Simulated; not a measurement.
# InGa2 (built on the sites of a database entry of YGa2): phonon inputs changed, part 2 of 2

Aim: a phonon run on InGa2 (built on the sites of a database entry of YGa2) at the usual settings, then tests of other inputs against it.

DFT PBEsol, scalar-relativistic, plane waves, PAW.

So far, highest frequency on the path or at a solved wavevector (cm⁻¹): step 3 (phonons on a q mesh) 172.

The structure was built from a prototype and need not be the compound's stable phase.

**4. Test: Fermi-Dirac smearing 1 eV**

The change under test: Fermi-Dirac smearing 1 eV. Smearing changes how the states near the Fermi level or the gap screen a displacement. Against the base run the input also has a 2×2×2 q mesh and a cap on SCF iterations.

File input.yaml:

```yaml
crystal:
  lattice:
    - [4.7225845166, 0.0, 0.0]
    - [-2.3612922583, 4.0898781629, 0.0]
    - [0.0, 0.0, 3.2159696864]
  atoms:
    - { symbol: In, position: [0.0, 0.0, 0.0] }
    - { symbol: Ga, position: [0.3333333333, 0.6666666667, 0.5] }
    - { symbol: Ga, position: [0.6666666667, 0.3333333333, 0.5] }
kpoints:
  mp_grid: { grid: [12, 12, 12] }
hamiltonian:
  xc: pbesol
scf:
  occupations: { method: fermi_dirac, width: 1.0 }
  max_iter: 90
output:
  eigenvalues: true
phonons:
  method: dfpt
  qmesh: [2, 2, 2]
  temperatures: { t_max: 1000, t_step: 50 }
  qpath:
    path:
      - [[0.0, 0.0, 0.0], [0.5, 0.0, 0.0], [0.33333333, 0.33333333, 0.0], [0.0, 0.0, 0.0], [0.0, 0.0, 0.5], [0.5, 0.0, 0.5], [0.33333333, 0.33333333, 0.5], [0.0, 0.0, 0.5]]
      - [[0.5, 0.0, 0.5], [0.5, 0.0, 0.0]]
      - [[0.33333333, 0.33333333, 0.5], [0.33333333, 0.33333333, 0.0]]
    npoints: 10
```

The run is started by

```sh
> dft run input.yaml --threads 8 --pin off --max-ram 14336MiB --backend cpu --events-out ev --progress --plain --runs-dir out
```

Numbers of over 12 decimals in the logs are rounded to 6 here.

The program printed:

```text
band count auto-derived: 35 (N_el = 39.0; filled up to band 20; 24 by the electrons, moments and atoms)
[...]
Crystal: 3 atoms, lattice volume = 62.116 Å³
Basis set: ecut = 420 eV, 1217 PW (Γ), exchange–correlation on 64×64×48 points (8 copies of the dense FFT grid, shifted against one another)
Bands: 35, of which v1, the nominal top of the filled ones, is band 20 counted from 1 (19 counted from 0)
Symmetry: 24 space group operations
k-points: 133 of 1728
[...]
SCF iter   1: F=—  HF=-13013.741410 eV  |F-HF|=—  |Δ(HF+E_count)|=         —  Δρ=1.94e-3  dr2=2.11e-3  ethr=1.77e-3  ⟨swp⟩=8.6  Hψ=21819  notcnv=0
[...]
SCF iter  10: F=-13013.738590 eV  HF=-13013.738590 eV  |F-HF|=5.46e-12  |Δ(HF+E_count)|=  2.18e-11  Δρ=4.53e-8  dr2=1.11e-12  ethr=1.00e-12  ⟨swp⟩=5.5  Hψ=18113  notcnv=0
SCF 1 converged in 10 iterations: F = -13013.738590 eV  dr2 = 1.11e-12
[...]
WARN: eigensolver did not converge in 2 slots of this pass, the one above among them; of largest residual over every band (k=52): 1 band(s) unlocked (lowest unlocked band 34, counted from 0; max residual 7.53e-6 eV among the unlocked bands, 7.53e-6 eV over every band); of lowest unlocked band (k=52): band 34
[...]
SCF converged after 10 iterations
Free energy (F): -13013.738590 eV
[...]
Internal energy: -13009.575904 eV  (E = F + TS)
E sigma→0 (E₀):  -13011.657247 eV
Entropy (-TS):   -4.162686 eV (-1387.562 meV/atom)
Fermi energy:    10.064859 eV
[...]
--- Band table (eV; the first three rows and the last of 133) ---
  k-point 0: bands = [... 16 lower, 7.9354, 8.6104, 9.2414, 9.2414, 9.4743, 9.4743, 13.5386, 17.1858, ... 11 higher]
  k-point 1: bands = [... 16 lower, 8.0268, 8.6335, 9.3207, 9.3207, 9.5970, 9.5970, 12.4905, 18.4661, ... 11 higher]
  k-point 2: bands = [... 16 lower, 8.3016, 8.5652, 9.5520, 9.5520, 9.9616, 9.9616, 10.9426, 17.7461, ... 11 higher]
  k-point 132: bands = [... 16 lower, 5.3011, 6.5062, 7.0064, 7.7403, 7.7403, 14.2690, 15.2675, 15.2675, ... 11 higher]
[...]
ASR residual: 2.051e-4 → 0.000e0 eV/Å²; symmetrization residual: 7.451e-6 eV/Å²
  ASR residual per site (eV/Å²): 1.86e-4 2.05e-4 2.05e-4
  Γ frequencies (cm⁻¹): 0.00 0.00 0.00 9.28 68.51 98.99 98.99 146.25 146.25
--- Phonons (arbitrary-q DFPT): 4 irreducible q on the 2×2×2 mesh ---
[...]
interpolated dispersion: 93 rows × 9 modes
[...]
```

Elapsed: 2.9 min, on 8 threads of AMD EPYC 7R13 (Zen 3), shared host; peak memory 2 GiB.

The run finished. A setting was moved off its sound value on purpose, so it serves as a test and not as the result.

The fault put into the input: a smearing of electronvolts.

**5. Test: response accuracy high**

The change under test: response accuracy high. The key sets when the response loops end. Against the base run the input also has a 2×2×2 q mesh.

input.yaml: that of step 4 with these lines changed.

```diff
@@ -14,4 +14,3 @@
 scf:
-  occupations: { method: fermi_dirac, width: 1.0 }
-  max_iter: 90
+  occupations: { method: methfessel_paxton, width: 0.2 }
 output:
@@ -28 +27,2 @@
     npoints: 10
+  response_accuracy: high
```

The program printed:

```text
[...]
Crystal: 3 atoms, lattice volume = 62.116 Å³
Basis set: ecut = 420 eV, 1217 PW (Γ), exchange–correlation on 64×64×48 points (8 copies of the dense FFT grid, shifted against one another)
Bands: 24, of which v1, the nominal top of the filled ones, is band 20 counted from 1 (19 counted from 0)
Symmetry: 24 space group operations
k-points: 133 of 1728
[...]
SCF iter   1: F=—  HF=-13011.651312 eV  |F-HF|=—  |Δ(HF+E_count)|=         —  Δρ=2.42e-3  dr2=3.71e-3  ethr=1.77e-3  ⟨swp⟩=5.2  Hψ=12520  notcnv=0
[...]
SCF iter  10: F=-13011.647519 eV  HF=-13011.647519 eV  |F-HF|=9.09e-12  |Δ(HF+E_count)|=  2.20e-10  S|Δr|=    0.00e0  Δρ=8.19e-8  dr2=3.45e-12  ethr=1.00e-12  ⟨swp⟩=5.4  Hψ=17830  notcnv=0
SCF 1 converged in 10 iterations: F = -13011.647519 eV  dr2 = 3.45e-12
[...]
SCF converged after 10 iterations
[...]
Free energy (F): -13011.647519 eV
[...]
Internal energy: -13011.648111 eV  (E = F + TS)
E sigma→0 (E₀):  -13011.647667 eV
Entropy (-TS):   0.000593 eV (0.198 meV/atom)
Fermi energy:    10.174176 eV
[...]
--- Band table (eV; the first three rows and the last of 133) ---
  k-point 0: bands = [... 16 lower, 7.9280, 8.6183, 9.2434, 9.2434, 9.4816, 9.4816, 13.5377, 17.1834]
  k-point 1: bands = [... 16 lower, 8.0194, 8.6415, 9.3228, 9.3228, 9.6044, 9.6044, 12.4891, 18.4642]
  k-point 2: bands = [... 16 lower, 8.2943, 8.5727, 9.5544, 9.5544, 9.9688, 9.9688, 10.9415, 17.7347]
  k-point 132: bands = [... 16 lower, 5.3024, 6.5165, 7.0156, 7.7329, 7.7329, 14.2770, 15.2716, 15.2716]
[...]
ASR residual: 1.627e-5 → 0.000e0 eV/Å²; symmetrization residual: 1.365e-7 eV/Å²
  ASR residual per site (eV/Å²): 1.63e-5 9.26e-6 9.26e-6
  Γ frequencies (cm⁻¹): 0.00 0.00 0.00 18.77 66.62 102.55 102.55 148.00 148.00
--- Phonons (arbitrary-q DFPT): 4 irreducible q on the 2×2×2 mesh ---
[...]
interpolated dispersion: 93 rows × 9 modes
[...]
```

Wall time 2.8 min (8 threads); peak memory 1.6 GiB.

This step gave:

```
sum-rule residual before enforcement                    : 1.63e-5 eV/Å²
lowest frequency on the path                            : -44.84 cm⁻¹
highest frequency on the path or at a solved wavevector : 167.9 cm⁻¹
lowest mode on the q mesh (acoustic modes at Γ apart)   : -44.84 cm⁻¹
```

Frequencies (cm⁻¹) solved at each irreducible wavevector; negative means imaginary. Frequencies by wavevector, by row:

```csv
q in reciprocal lattice units,star,mode 1,mode 2,mode 3,mode 4,mode 5,mode 6,mode 7,mode 8,mode 9
0 0 0,1,0,0,0,18.8,66.6,102.5,102.5,148,148
0 0 -0.5,1,14.1,55.9,55.9,60.1,60.1,77.2,120,142.5,142.5
0 -0.5 0,3,23,39.6,48.9,53.4,53.6,54.2,100.9,129.3,166.7
0 -0.5 -0.5,3,-44.8,34.2,52.3,60,87.7,91.8,102.3,150.7,152.8
```

Patterns of degenerate modes are one choice out of their space. Modes at Γ, with each element's share of the kinetic energy:

```csv
mode,frequency (cm⁻¹),symmetry,In %,Ga %
1,0.0,acoustic,45,55
2,0.0,acoustic,45,55
3,0.0,acoustic,45,55
4,18.8,B1g,0,100
5,66.6,A2u,55,45
6,102.5,E1u,55,45
7,102.5,E1u,55,45
8,148.0,E2g,0,100
9,148.0,E2g,0,100
```

With response accuracy high the modes at Γ move by less than 0.1 cm⁻¹.

**6. Summary of results**

| Quantity | Value |
| --- | --- |
| highest optical mode at the zone centre (no LO-TO term), base | 148 cm⁻¹ |
| lowest optical zone-centre mode, base | 18.8 cm⁻¹ |
| highest optical mode at the zone centre (no LO-TO term), response accuracy high | 148 cm⁻¹ |
| lowest optical zone-centre mode, response accuracy high | 18.8 cm⁻¹ |

In words: Of the tests that ran, the largest move (9.5 cm⁻¹) comes with Fermi-Dirac smearing 1 eV. With Fermi-Dirac smearing 1 eV the modes at Γ move by up to 9.5 cm⁻¹, and the result is not to be trusted. With response accuracy high the modes at Γ move by less than 0.1 cm⁻¹. The base run itself has imaginary modes: it ran to its end, but the structure is not a minimum. With no gap, or one that is small against the smearing, the frequencies hang on the k mesh and the smearing, most of all near Kohn anomalies. The phonon runs are without spin polarisation, although the cell has an odd electron count. A phonon run warned that its eigensolver left some bands unconverged in a pass. The starting cell was built on a prototype and not taken from a measurement, so the phase need not exist. These are harmonic frequencies at zero temperature: anharmonic shifts, linewidths and thermal expansion are left out.

[Logs are printed without paths, hosts, clocks, repeated set-up lines and the standing remarks that a program may print on its own settings, such as how far it seeks lower states.]

[Hosts, paths, dates, database ids (printed as entryN), source tags and the programs' standing remarks are cut or masked in the printed files.]
